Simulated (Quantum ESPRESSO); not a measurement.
# 2H-WSSe, 1 layer: a series in biaxial strain, part 4 of 8

Wanted: a table for 2H-WSSe, 1 layer against biaxial strain, and what can be fitted to it.

Quantum ESPRESSO 7.5; plane-wave DFT, PBE, GBRV ultrasoft pseudopotentials.

So far. Step 2 (Relaxing cell and ions of the reference):  The last row is no step: it is a fresh SCF in the final cell with a new plane-wave basis, -0 meV from the row before. Step 3 (Relaxation with pw.x, -4 %): The relaxation lowers the energy by 16 meV an atom.

## 6. Bands along a path, -4 %

Bands along a path place the edges.

m0.bands.in reads:

```
&control
  prefix = 'm0.bands'
  outdir = './out'
  pseudo_dir = './pseudo'
  calculation = 'bands'
  tefield = .true.
  dipfield = .true.
/
&system
  ibrav = 0
  nat = 3
  ntyp = 3
  ecutwfc = 40
  ecutrho = 200
  occupations = 'smearing'
  smearing = 'fd'
  degauss = 0.002
  edir = 3
  emaxpos = 0.97
  eopreg = 0.04
  eamp = 0.0
  nbnd = 19
/
&electrons
  conv_thr = 1e-07
  mixing_beta = 0.4
  electron_maxstep = 120
  mixing_mode = 'plain'
/
ATOMIC_SPECIES
  Se  78.9710  se_pbe_v1.uspp.F.UPF
  W   183.8400  w_pbe_v1.2.uspp.F.UPF
  S   32.0600  s_pbe_v1.4.uspp.F.UPF
CELL_PARAMETERS angstrom
  3.12089196000000 0.00000000000000 0.00000000000000
  -1.56044598048000 2.70277171968000 0.00000000000000
  0.00000000000000 0.00000000000000 18.60481280800000
ATOMIC_POSITIONS crystal
  Se  0.333333333300 0.666666666700 0.410239127200
  W   0.000000000000 0.000000000000 0.505135053900
  S   0.333333333300 0.666666666700 0.590447620500
K_POINTS crystal_b
4
  0.0000000000 0.0000000000 0.0000000000 12
  0.5000000000 0.0000000000 0.0000000000 12
  0.3333333333 0.3333333333 0.0000000000 12
  0.0000000000 0.0000000000 0.0000000000 1
```

Run with:

```bash
$ cp -r out/m0.scf.save out/m0.bands.save
$ cp out/m0.scf.xml out/m0.bands.xml
$ OMP_NUM_THREADS=1 mpirun -n 4 pw.x -nk 4 -in m0.bands.in > m0.bands.out
```

The program printed:

```text
[banner, memory and clock lines left out]
Program PWSCF v.7.5 starts

          URL

     Presently no symmetry can be used with electric field

     Atomic positions and unit cell read from directory:
     ./out/m0.bands.save/

     G-vector sticks info

     bravais-lattice index     =            0
     lattice parameter (alat)  =       5.8976  a.u.
     unit-cell volume          =    1059.0343 (a.u.)^3
     number of atoms/cell      =            3
     number of atomic types    =            3
     number of electrons       =        26.00
     number of Kohn-Sham states=           19
     kinetic-energy cutoff     =      40.0000  Ry
     charge density cutoff     =     200.0000  Ry
     Exchange-correlation=  SLA  PW   PBX  PBC
                           (   1   4   3   4   0   0   0)

     celldm(1)=   5.897631  celldm(2)=   0.000000  celldm(3)=   0.000000
     celldm(4)=   0.000000  celldm(5)=   0.000000  celldm(6)=   0.000000

     crystal axes: (cart. coord. in units of alat)
               a(1) = (   1.000000   0.000000   0.000000 )
               a(2) = (  -0.500000   0.866025   0.000000 )
               a(3) = (   0.000000   0.000000   5.961377 )

     reciprocal axes: (cart. coord. in units 2 pi/alat)
               b(1) = (  1.000000  0.577350 -0.000000 )
               b(2) = (  0.000000  1.154701  0.000000 )
               b(3) = (  0.000000 -0.000000  0.167746 )

     PseudoPot. # 1 for Se read from file:
     ./pseudo/se_pbe_v1.uspp.F.UPF
     Pseudo is Ultrasoft + core correction, Zval =  6.0
     Generated by new atomic code, or converted to UPF format
     Using radial grid of  877 points,  6 beta functions with:
                l(1) =   0
                l(2) =   0
                l(3) =   1
                l(4) =   1
                l(5) =   2
                l(6) =   2
     Q(r) pseudized with  8 coefficients,  rinner =    1.300   1.300   1.300
                                                       1.300   1.300

     PseudoPot. # 2 for W  read from file:
     ./pseudo/w_pbe_v1.2.uspp.F.UPF
     Pseudo is Ultrasoft + core correction, Zval = 14.0
     Generated by new atomic code, or converted to UPF format
     Using radial grid of  923 points,  8 beta functions with:
                l(1) =   0
                l(2) =   0
                l(3) =   0
                l(4) =   1
                l(5) =   1
                l(6) =   2
                l(7) =   2
                l(8) =   3
     Q(r) pseudized with  6 coefficients,  rinner =    1.350   1.350   1.350
                                                       1.350   1.350   1.350
                                                       1.350

     PseudoPot. # 3 for S  read from file:
     ./pseudo/s_pbe_v1.4.uspp.F.UPF
     Pseudo is Ultrasoft + core correction, Zval =  6.0
     Generated by new atomic code, or converted to UPF format
     Using radial grid of  907 points,  6 beta functions with:
                l(1) =   0
                l(2) =   0
                l(3) =   1
                l(4) =   1
                l(5) =   2
                l(6) =   2
     Q(r) pseudized with  8 coefficients,  rinner =    1.300   1.300   1.300
                                                       1.300   1.300

     atomic species   valence    mass     pseudopotential
     Se                6.00    78.97100     Se( 1.00)
     W                14.00   183.84000     W ( 1.00)
     S                 6.00    32.06000     S ( 1.00)

     No symmetry found

   Cartesian axes

     site n.     atom                  positions (alat units)
         1        Se     tau(   1) = (  -0.0000000   0.5773503   2.4455900  )
         2        W      tau(   2) = (   0.0000000   0.0000000   3.0113004  )
         3        S      tau(   3) = (  -0.0000000   0.5773503   3.5198807  )

     number of k points=    37  Fermi-Dirac smearing, width (Ry)=  0.0020
                       cart. coord. in units 2pi/alat
        k(    1) = (   0.0000000   0.0000000   0.0000000), wk =   0.0540541
        k(    2) = (   0.0416667   0.0240563   0.0000000), wk =   0.0540541
        k(    3) = (   0.0833333   0.0481125   0.0000000), wk =   0.0540541
        k(    4) = (   0.1250000   0.0721688   0.0000000), wk =   0.0540541
        k(    5) = (   0.1666667   0.0962250   0.0000000), wk =   0.0540541
        k(    6) = (   0.2083333   0.1202813   0.0000000), wk =   0.0540541
        k(    7) = (   0.2500000   0.1443376   0.0000000), wk =   0.0540541
        k(    8) = (   0.2916667   0.1683938   0.0000000), wk =   0.0540541
        k(    9) = (   0.3333333   0.1924501   0.0000000), wk =   0.0540541
        k(   10) = (   0.3750000   0.2165064   0.0000000), wk =   0.0540541
        k(   11) = (   0.4166667   0.2405626   0.0000000), wk =   0.0540541
        k(   12) = (   0.4583333   0.2646189   0.0000000), wk =   0.0540541
        k(   13) = (   0.5000000   0.2886751   0.0000000), wk =   0.0540541
        k(   14) = (   0.4861111   0.3127314   0.0000000), wk =   0.0540541
        k(   15) = (   0.4722222   0.3367877   0.0000000), wk =   0.0540541
        k(   16) = (   0.4583333   0.3608439   0.0000000), wk =   0.0540541
        k(   17) = (   0.4444444   0.3849002   0.0000000), wk =   0.0540541
        k(   18) = (   0.4305556   0.4089564   0.0000000), wk =   0.0540541
        k(   19) = (   0.4166667   0.4330127   0.0000000), wk =   0.0540541
        k(   20) = (   0.4027778   0.4570690   0.0000000), wk =   0.0540541
        k(   21) = (   0.3888889   0.4811252   0.0000000), wk =   0.0540541
        k(   22) = (   0.3750000   0.5051815   0.0000000), wk =   0.0540541
        k(   23) = (   0.3611111   0.5292377   0.0000000), wk =   0.0540541
        k(   24) = (   0.3472222   0.5532940   0.0000000), wk =   0.0540541
        k(   25) = (   0.3333333   0.5773503   0.0000000), wk =   0.0540541
        k(   26) = (   0.3055556   0.5292377   0.0000000), wk =   0.0540541
        k(   27) = (   0.2777778   0.4811252   0.0000000), wk =   0.0540541
        k(   28) = (   0.2500000   0.4330127   0.0000000), wk =   0.0540541
        k(   29) = (   0.2222222   0.3849002   0.0000000), wk =   0.0540541
        k(   30) = (   0.1944444   0.3367877   0.0000000), wk =   0.0540541
        k(   31) = (   0.1666667   0.2886751   0.0000000), wk =   0.0540541
        k(   32) = (   0.1388889   0.2405626   0.0000000), wk =   0.0540541
        k(   33) = (   0.1111111   0.1924501   0.0000000), wk =   0.0540541
        k(   34) = (   0.0833333   0.1443376   0.0000000), wk =   0.0540541
        k(   35) = (   0.0555556   0.0962250   0.0000000), wk =   0.0540541
        k(   36) = (   0.0277778   0.0481125   0.0000000), wk =   0.0540541
[...]
k = 0.1667 0.0962 0.0000 (  4484 PWs)   bands (ev):

   -73.2709 -37.5796 -37.4236 -37.3451 -14.0512 -12.8232  -5.4250  -3.0112
    -2.4763  -1.5172  -0.8288  -0.6966  -0.0572   2.7279   3.5361   3.6064
     4.5558   5.4446   6.2140

          k = 0.2083 0.1203 0.0000 (  4496 PWs)   bands (ev):

   -73.2683 -37.5704 -37.4724 -37.3565 -13.7982 -12.6969  -5.1555  -3.4044
    -2.8284  -1.5683  -1.0852  -0.6869  -0.2213   2.5140   3.4068   3.7014
     4.7655   5.7506   6.5277

          k = 0.2500 0.1443 0.0000 (  4528 PWs)   bands (ev):

   -73.2655 -37.5609 -37.5245 -37.3689 -13.5076 -12.5538  -4.9232  -3.7691
    -3.2287  -1.7202  -1.3286  -0.5601  -0.4332   2.4724   3.3250   3.8695
     4.9461   6.1060   6.8935

          k = 0.2917 0.1684 0.0000 (  4526 PWs)   bands (ev):

   -73.2626 -37.5761 -37.5509 -37.3809 -13.1921 -12.4015  -4.8822  -3.9798
    -3.6425  -1.9038  -1.5298  -0.6270  -0.3954   2.5794   3.3138   4.0731
     5.0874   6.4889   7.2815

          k = 0.3333 0.1925 0.0000 (  4516 PWs)   bands (ev):

   -73.2600 -37.6233 -37.5417 -37.3922 -12.8691 -12.2495  -5.1273  -4.1232
    -3.8776  -2.0782  -1.6782  -0.7318  -0.2457   2.7896   3.3811   4.2727
     5.1886   6.8203   7.3836

          k = 0.3750 0.2165 0.0000 (  4530 PWs)   bands (ev):

   -73.2577 -37.6639 -37.5338 -37.4021 -12.5626 -12.1093  -5.4804  -4.4500
    -3.8292  -2.2247  -1.7777  -0.7134  -0.1338   3.0588   3.5125   4.4340
     5.2550   6.7909   7.4444

          k = 0.4167 0.2406 0.0000 (  4524 PWs)   bands (ev):

   -73.2560 -37.6947 -37.5277 -37.4094 -12.3044 -11.9929  -5.8075  -4.7170
    -3.8006  -2.3340  -1.8393  -0.6016  -0.0627   3.3431   3.6696   4.5381
     5.2945   6.4217   7.6414

          k = 0.4583 0.2646 0.0000 (  4526 PWs)   bands (ev):

   -73.2549 -37.7142 -37.5238 -37.4140 -12.1313 -11.9127  -6.0362  -4.8854
    -3.8008  -2.4012  -1.8728  -0.4783  -0.0256   3.5824   3.7977   4.5877
     5.3143   6.0667   7.8302

          k = 0.5000 0.2887 0.0000 (  4556 PWs)   bands (ev):

   -73.2545 -37.7211 -37.5227 -37.4158 -12.0711 -11.8828  -6.1186  -4.9428
    -3.8045  -2.4240  -1.8835  -0.4259  -0.0143   3.6830   3.8470   4.6003
     5.3201   5.9190   7.9380

          k = 0.4861 0.3127 0.0000 (  4542 PWs)   bands (ev):

   -73.2545 -37.7200 -37.5225 -37.4176 -12.0659 -11.8791  -6.1062  -4.9432
    -3.7989  -2.4469  -1.8758  -0.5168   0.0235   3.6607   3.8823   4.6248
     5.2529   5.9284   8.0075

          k = 0.4722 0.3368 0.0000 (  4542 PWs)   bands (ev):

   -73.2543 -37.7172 -37.5220 -37.4234 -12.0507 -11.8684  -6.0694  -4.9448
    -3.7824  -2.5085  -1.8579  -0.7339   0.0882   3.6155   3.9602   4.6957
     5.0786   5.9554   8.1618

          k = 0.4583 0.3608 0.0000 (  4538 PWs)   bands (ev):

   -73.2541 -37.7126 -37.5213 -37.4327 -12.0262 -11.8509  -6.0088  -4.9490
    -3.7565  -2.5938  -1.8394  -1.0225   0.1442   3.5628   4.0507   4.7979
     4.8602   5.9995   8.3558

          k = 0.4444 0.3849 0.0000 (  4538 PWs)   bands (ev):

   -73.2539 -37.7060 -37.5203 -37.4455 -11.9935 -11.8274  -5.9254  -4.9579
    -3.7234  -2.6878  -1.8275  -1.3563   0.1900   3.5039   4.1264   4.6090
     4.9642   6.0621   8.5718

          k = 0.4306 0.4090 0.0000 (  4552 PWs)   bands (ev):

   -73.2536 -37.6979 -37.5194 -37.4612 -11.9544 -11.7989  -5.8209  -4.9738
    -3.6866  -2.7779  -1.8271  -1.7144   0.2324   3.4369   4.1370   4.4286
     5.1482   6.1434   8.7662

          k = 0.4167 0.4330 0.0000 (  4550 PWs)   bands (ev):

   -73.2532 -37.6882 -37.5182 -37.4789 -11.9111 -11.7664  -5.6974  -4.9980
    -3.6516  -2.8544  -2.0837  -1.8346   0.2782   3.3595   4.0173   4.3785
     5.3596   6.2399   8.8740

          k = 0.4028 0.4571 0.0000 (  4560 PWs)   bands (ev):

   -73.2529 -37.6771 -37.5169 -37.4985 -11.8663 -11.7314  -5.5581  -5.0306
    -3.6269  -2.9118  -2.4363  -1.8574   0.3323   3.2715   3.8484   4.3910
     5.5862   6.3439   8.7833

          k = 0.3889 0.4811 0.0000 (  4556 PWs)   bands (ev):

   -73.2525 -37.6646 -37.5190 -37.5157 -11.8232 -11.6957  -5.4081  -5.0684
    -3.6288  -2.9515  -2.7447  -1.8906   0.3964   3.1765   3.6938   4.4150
     5.8137   6.4444   8.5242

          k = 0.3750 0.5052 0.0000 (  4568 PWs)   bands (ev):

   -73.2522 -37.6512 -37.5397 -37.5147 -11.7849 -11.6617  -5.2600  -5.1011
    -3.6860  -3.0247  -2.9191  -1.9310   0.4675   3.0822   3.5677   4.4434
     6.0257   6.5295   8.2399

          k = 0.3611 0.5292 0.0000 (  4564 PWs)   bands (ev):

   -73.2520 -37.6374 -37.5591 -37.5139 -11.7545 -11.6326  -5.1846  -5.0641
    -3.8123  -3.1312  -2.9346  -1.9725   0.5371   2.9998   3.4756   4.4733
     6.2028   6.5892   7.9978

          k = 0.3472 0.5533 0.0000 (  4542 PWs)   bands (ev):

   -73.2518 -37.6241 -37.5758 -37.5131 -11.7346 -11.6121  -5.1974  -4.9600
    -3.9501  -3.1729  -2.9270  -2.0059   0.5905   2.9425   3.4206   4.4981
     6.3209   6.6193   7.8376

          k = 0.3333 0.5774 0.0000 (  4524 PWs)   bands (ev):

   -73.2517 -37.6172 -37.5838 -37.5127 -11.7274 -11.6044  -5.2061  -4.9149
    -4.0101  -3.1811  -2.9216  -2.0195   0.6114   2.9221   3.4029   4.5083
     6.3610   6.6259   7.7838

          k = 0.3056 0.5292 0.0000 (  4556 PWs)   bands (ev):

   -73.2520 -37.6338 -37.5614 -37.5140 -11.7615 -11.6397  -5.1622  -5.0308
    -3.8133  -3.1651  -2.9544  -1.9522   0.5227   2.9800   3.4656   4.4652
     6.2406   6.6479   7.9434

          k = 0.2778 0.4811 0.0000 (  4546 PWs)   bands (ev):

   -73.2529 -37.6476 -37.5273 -37.5171 -11.8856 -11.7386  -5.1765  -4.9713
    -3.5255  -3.0805  -3.0173  -1.7645   0.3153   2.9926   3.6112   4.3968
     5.9754   6.8292   8.2683

          k = 0.2500 0.4330 0.0000 (  4542 PWs)   bands (ev):

   -73.2545 -37.6470 -37.5227 -37.4926 -12.1232 -11.8743  -5.1524  -4.6752
    -3.5099  -3.1046  -2.7001  -1.5160   0.1150   2.7990   3.7497   4.3237
     5.6897   7.1955   8.3839

          k = 0.2222 0.3849 0.0000 (  4532 PWs)   bands (ev):

   -73.2567 -37.6306 -37.5304 -37.4589 -12.4498 -12.0369  -4.9850  -4.2578
    -3.6787  -3.1174  -2.2287  -1.2626   0.0016   2.5037   3.8143   4.1024
     5.4728   7.6312   7.7969

          k = 0.1944 0.3368 0.0000 (  4542 PWs)   bands (ev):

   -73.2595 -37.5992 -37.5402 -37.4280 -12.8238 -12.2179  -4.7325  -3.9301
    -3.7419  -3.0441  -1.7529  -1.0463  -0.0355   2.2712   3.7154   3.8242
     5.3198   7.1283   7.8612

          k = 0.1667 0.2887 0.0000 (  4518 PWs)   bands (ev):

   -73.2627 -37.5557 -37.5506 -37.4002 -13.2081 -12.4047  -4.6320  -3.9901
    -3.2603  -2.8009  -1.3296  -0.8905  -0.0610   2.2085   3.4356   3.6928
     5.1721   6.5678   7.3207

          k = 0.1389 0.2406 0.0000 (  4500 PWs)   bands (ev):

   -73.2661 -37.5626 -37.5034 -37.3762 -13.5738 -12.5847  -4.8980  -3.6612
    -2.9186  -2.3052  -1.0861  -0.7472  -0.0790   2.3229   3.3021   3.5756
     4.9787   6.0734   6.8304

          k = 0.1111 0.1925 0.0000 (  4492 PWs)   bands (ev):

   -73.2693 -37.5740 -37.4492 -37.3564 -13.8990 -12.7467  -5.2437  -3.2220
    -2.6177  -1.7740  -1.0646  -0.5837  -0.0347   2.5640   3.3762   3.5114
     4.7310   5.6527   6.4108

          k = 0.0833 0.1443 0.0000 (  4482 PWs)   bands (ev):

   -73.2722 -37.5839 -37.3986 -37.3410 -14.1677 -12.8818  -5.5583  -2.7948
    -2.3064  -1.5598  -0.8855  -0.4825   0.0355   2.9270   3.5271   3.5803
     4.4573   5.3134   6.0740

          k = 0.0556 0.0962 0.0000 (  4476 PWs)   bands (ev):

   -73.2745 -37.5918 -37.3574 -37.3301 -14.3680 -12.9831  -5.8035  -2.4386
    -2.0228  -1.6381  -0.5452  -0.3964   0.0632   3.3794   3.6486   3.7649
     4.2152   5.0593   5.8285

          k = 0.0278 0.0481 0.0000 (  4467 PWs)   bands (ev):

   -73.2759 -37.5968 -37.3305 -37.3235 -14.4914 -13.0458  -5.9585  -2.1996
    -1.8284  -1.7274  -0.3181  -0.2992   0.0476   3.7170   3.8186   3.9096
     4.1019   4.8848   5.6786

          k = 0.0000 0.0000 0.0000 (  4493 PWs)   bands (ev):

   -73.2764 -37.5987 -37.3215 -37.3215 -14.5332 -13.0670  -6.0114  -2.1151
    -1.7608  -1.7608  -0.2455  -0.2455   0.0287   3.8036   3.8036   4.0991
     4.0991   4.8067   5.6277

     XML data file, pseudopotentials, collected wavefunctions

                                        0.00s GPU  (     672 calls)
[key lines of the parts left out:]
Dipole field         -0.0008 Ry au,
```

It took 21 s on 4 MPI ranks of Arm Neoverse V1, shared host; peak memory 0.31 GiB.

Read from the output:

```
valence top, on the run's zero : 0.6114 eV
```

Band numbers count within the set of bands kept for display. Electronic bands along the path, in eV, zero at the highest filled level of the SCF mesh; v1 is the highest filled band, c1 the lowest empty one:

| point | v4 | v3 | v2 | v1 | c1 | c2 | c3 | c4 |
| --- | --- | --- | --- | --- | --- | --- | --- | --- |
| Γ | -2.37 | -0.86 | -0.86 | -0.58 | 3.19 | 3.19 | 3.49 | 3.49 |
| halfway | -2.33 | -1.94 | -1.17 | -1.04 | 1.86 | 2.71 | 3.26 | 4.33 |
| M | -3.04 | -2.49 | -1.04 | -0.63 | 3.07 | 3.24 | 3.99 | 4.71 |
| halfway | -3.47 | -2.70 | -2.45 | -0.33 | 2.75 | 3.41 | 3.77 | 4.75 |
| K | -3.79 | -3.53 | -2.63 | 0.00 | 2.31 | 2.79 | 3.90 | 5.75 |
| halfway | -3.41 | -1.94 | -1.50 | -0.67 | 1.60 | 2.82 | 3.08 | 4.56 |
| Γ | -2.37 | -0.86 | -0.86 | -0.58 | 3.19 | 3.19 | 3.49 | 3.49 |

Along this path the valence top lies at K and the conduction bottom between K and Γ.

(Continued in part 5 of 8.)

[Logs are printed without paths, hosts, clocks, repeated set-up lines and the standing remarks that a program may print on its own settings, such as how far it seeks lower states.]

[Hosts, paths, dates, database ids (printed as entryN), source tags and the programs' standing remarks are cut or masked in the printed files.]

[Maps of the electrostatic potential energy from the unnamed code leave out the sawtooth potential of an applied field or a dipole correction, so their vacuum need not be flat; planar profiles and work functions include it.]
